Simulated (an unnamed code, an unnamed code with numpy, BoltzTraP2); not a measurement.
# CsH (invented, NiAs type): band edges, effective masses and transport, part 3 of 3

Aim: where do the bands of CsH (invented, NiAs type) have their extrema, how heavy are electrons and holes, and what Seebeck coefficient follows?

unnamed code; DFT PBEsol, scalar-relativistic, plane waves, PAW.

So far, hole density-of-states mass at 300 K (m_e): step 7 (transport from the interpolated bands) 1.43.

### 8. BoltzTraP2 (continued)

Resolved: 1.6 or more steps of the interpolation mesh to the thermal or Fermi wavevector, and some 400 points in the thermal shell; interpolated between the rows of .condtens and .halltens to the stated doping; y agrees with x. Transport, by row:

| T (K) | doping (cm^-3, + holes) | mu - E_VBM (eV) | S x (uV/K) | S z (uV/K) | sigma/tau x (1/(Ω m s)) | sigma/tau z (1/(Ω m s)) | kappa_e/tau x (W/(m K s)) | kappa_e/tau z (W/(m K s)) | R_H xyz, B along z (cm³/C) | resolved by the mesh |
| --- | --- | --- | --- | --- | --- | --- | --- | --- | --- | --- |
| 300 | -1.00e21 | 2.315 | -34.7 | -35.3 | 5.46e19 | 3.26e19 | 3.85e14 | 2.44e14 | -0.00615 | yes |
| 300 | -3.00e20 | 2.146 | -69.4 | -63.9 | 1.77e19 | 1.22e19 | 1.18e14 | 7.82e13 | -0.0204 | yes |
| 300 | -1.00e20 | 2.065 | -129.5 | -128.2 | 6.10e18 | 4.29e18 | 3.73e13 | 2.55e13 | -0.0607 | no |
| 300 | -3.00e19 | 2.013 | -217.8 | -220.9 | 1.85e18 | 1.28e18 | 1.06e13 | 7.00e12 | -0.204 | yes |
| 300 | -1.00e19 | 1.978 | -306.7 | -312 | 6.16e17 | 4.21e17 | 3.48e12 | 2.28e12 | -0.616 | yes |
| 300 | -1.00e18 | 1.916 | -502.2 | -508.3 | 6.16e16 | 4.18e16 | 3.45e11 | 2.26e11 | -6.17 | yes |
| 300 | 1.00e18 | 0.0968 | 534.6 | 541.4 | 4.10e16 | 4.18e16 | 2.26e11 | 2.32e11 | 5.75 | yes |
| 300 | 1.00e19 | 0.0354 | 338.3 | 344.9 | 4.08e17 | 4.18e17 | 2.27e12 | 2.33e12 | 0.574 | yes |
| 300 | 3.00e19 | 0.0028 | 247.7 | 253.8 | 1.22e18 | 1.26e18 | 6.87e12 | 7.06e12 | 0.191 | yes |
| 300 | 1.00e20 | -0.0421 | 156.1 | 160.2 | 3.94e18 | 4.18e18 | 2.38e13 | 2.45e13 | 0.0574 | yes |
| 300 | 3.00e20 | -0.1047 | 92.9 | 91.6 | 1.10e19 | 1.19e19 | 7.41e13 | 7.75e13 | 0.0194 | yes |
| 300 | 1.00e21 | -0.2162 | 50.3 | 50.6 | 3.16e19 | 3.28e19 | 2.20e14 | 2.34e14 | 0.00581 | yes |
| 550 | -1.00e21 | 2.309 | -63 | -66.7 | 5.37e19 | 3.33e19 | 6.75e14 | 4.57e14 | -0.00618 | yes |
| 550 | -3.00e20 | 2.134 | -119.4 | -112 | 1.73e19 | 1.16e19 | 2.01e14 | 1.32e14 | -0.0205 | yes |
| 550 | -1.00e20 | 2.04 | -195.1 | -190.1 | 5.94e18 | 4.08e18 | 6.35e13 | 4.13e13 | -0.0612 | yes |
| 550 | -3.00e19 | 1.968 | -291.4 | -288.2 | 1.80e18 | 1.24e18 | 1.85e13 | 1.19e13 | -0.204 | yes |
| 550 | -1.00e19 | 1.911 | -383.9 | -381.4 | 6.01e17 | 4.14e17 | 6.11e12 | 3.93e12 | -0.613 | yes |
| 550 | -1.00e18 | 1.8 | -581.3 | -579.1 | 6.02e16 | 4.14e16 | 6.07e11 | 3.90e11 | -6.13 | yes |
| 550 | 1.00e18 | 0.224 | 620.8 | 623.5 | 3.74e16 | 3.94e16 | 3.84e11 | 4.05e11 | 5.83 | yes |
| 550 | 1.00e19 | 0.1136 | 423.3 | 425.9 | 3.73e17 | 3.94e17 | 3.85e12 | 4.07e12 | 0.583 | yes |
| 550 | 3.00e19 | 0.0589 | 330.5 | 332.8 | 1.11e18 | 1.18e18 | 1.16e13 | 1.23e13 | 0.194 | yes |
| 550 | 1.00e20 | -0.0074 | 233.1 | 234.4 | 3.64e18 | 3.86e18 | 3.88e13 | 4.15e13 | 0.0584 | yes |
| 550 | 3.00e20 | -0.0831 | 154.8 | 154.8 | 1.04e19 | 1.10e19 | 1.15e14 | 1.27e14 | 0.0196 | yes |
| 550 | 1.00e21 | -0.2018 | 89.2 | 93.8 | 2.99e19 | 3.16e19 | 3.44e14 | 4.07e14 | 0.00591 | yes |
| 800 | -1.00e21 | 2.298 | -89.2 | -95.8 | 5.29e19 | 3.38e19 | 9.29e14 | 6.49e14 | -0.0062 | yes |
| 800 | -3.00e20 | 2.113 | -159.2 | -154.7 | 1.69e19 | 1.11e19 | 2.74e14 | 1.89e14 | -0.0206 | yes |
| 800 | -1.00e20 | 2.003 | -241.4 | -236.3 | 5.78e18 | 3.88e18 | 8.88e13 | 5.99e13 | -0.0616 | yes |
| 800 | -3.00e19 | 1.907 | -340.5 | -335.8 | 1.75e18 | 1.18e18 | 2.62e13 | 1.75e13 | -0.205 | yes |
| 800 | -1.00e19 | 1.828 | -433.8 | -429.2 | 5.84e17 | 3.95e17 | 8.70e12 | 5.80e12 | -0.615 | yes |
| 800 | -1.00e18 | 1.668 | -631.6 | -627.1 | 5.85e16 | 3.96e16 | 8.66e11 | 5.76e11 | -6.15 | yes |
| 800 | 1.00e18 | 0.3715 | 676.9 | 682.9 | 3.36e16 | 3.59e16 | 4.65e11 | 5.66e11 | 5.98 | yes |
| 800 | 1.00e19 | 0.2119 | 479 | 485.1 | 3.35e17 | 3.59e17 | 4.65e12 | 5.68e12 | 0.598 | yes |
| 800 | 3.00e19 | 0.1343 | 385.5 | 391.5 | 1.00e18 | 1.07e18 | 1.39e13 | 1.71e13 | 0.199 | yes |
| 800 | 1.00e20 | 0.0448 | 285.4 | 291.6 | 3.28e18 | 3.52e18 | 4.60e13 | 5.69e13 | 0.0599 | yes |
| 800 | 3.00e20 | -0.0479 | 200.2 | 207.4 | 9.40e18 | 1.01e19 | 1.33e14 | 1.70e14 | 0.0201 | yes |
| 800 | 1.00e21 | -0.1783 | 120.2 | 134.4 | 2.74e19 | 3.01e19 | 3.89e14 | 5.37e14 | 0.00605 | yes |

Where its mesh resolves the carriers it lies within 2 µV/K of the own sums, in the mean over directions.

### 9. Summary of results

```
gap                                                      : 2.002 eV, direct
valence-band maximum                                     : M
conduction-band minimum                                  : M
electron masses (mₑ)                                     : 0.374, 0.518, 0.662
electron valleys                                         : 3
hole masses (mₑ)                                         : 0.484, 0.621, 0.883
hole valleys                                             : 3
Seebeck coefficient at 300 K, n-type 1e19 cm⁻³ (x, y, z) : -305, -305, -311 µV/K
Seebeck coefficient at 300 K, p-type 1e19 cm⁻³ (x, y, z) : 339, 339, 345 µV/K
```

What this shows: CsH (invented, NiAs type) has a direct gap of 2.00 eV at this level, from M to M, with conductivity masses of 0.49 mₑ (from the curvature) for electrons and 0.62 mₑ for holes. The conduction valley is anisotropic: its heaviest mass is 1.8 times its lightest. At 1e20 cm⁻³ and 300 K the power factor over τ is about equal for electrons and holes. BoltzTraP2 and the finer own interpolation differ by 1 µV/K in the median over 11 shared points, 1 at most. Between 1e17 and 1e18 cm⁻³ the Seebeck coefficient of holes falls by 198 µV/K, the (k/e) ln 10 = 198 µV/K a decade of a non-degenerate gas. The Lorenz number goes from 1.84 there (1.86 for one parabolic band at constant τ) to 2.35 at 1e21 cm⁻³, near the degenerate limit of 2.44, in 1e-8 V²/K². Semilocal functionals usually give gaps that are too small, and light masses that are too light along with them. Spin–orbit coupling is left out, which can shift and split bands of the heavier elements. The structure was built on a prototype and is not known to exist; its stability against other structures was not tested.

Measured cost of this study's runs, whether or not they are used above (PBEsol, CsH, 4 atoms), all on 2 threads of Arm Neoverse V2, shared host:

| program | run | k-mesh | cutoff | dense mesh | runs | wall time |
| --- | --- | --- | --- | --- | --- | --- |
| unnamed code | SCF | 6×6×4 | 420 eV | – | 1 | 1.4 s |
| unnamed code | cell relaxation | 9×9×4 | 420 eV | – | 2 | 4.3 to 14 s each |
| unnamed code | SCF, dense-mesh levels and bands, from a saved state | 9×9×4 | 420 eV | 18×18×8 | 1 | 10 s |
| unnamed code | SCF and states at listed k-points, from a saved state | 9×9×4 | 420 eV | – | 1 | 12 s |
| BoltzTraP2 | BoltzTraP2 interpolation and integration | – | – | 18×18×8 | 1 | 4.2 s |

[Launcher and loader lines and one remark on files are left out of these logs.]

[Logs are printed without paths, hosts, clocks, repeated set-up lines and the standing remarks that a program may print on its own settings, such as how far it seeks lower states.]

[Hosts, paths, dates, database ids (printed as entryN), source tags and the programs' standing remarks are cut or masked in the printed files.]
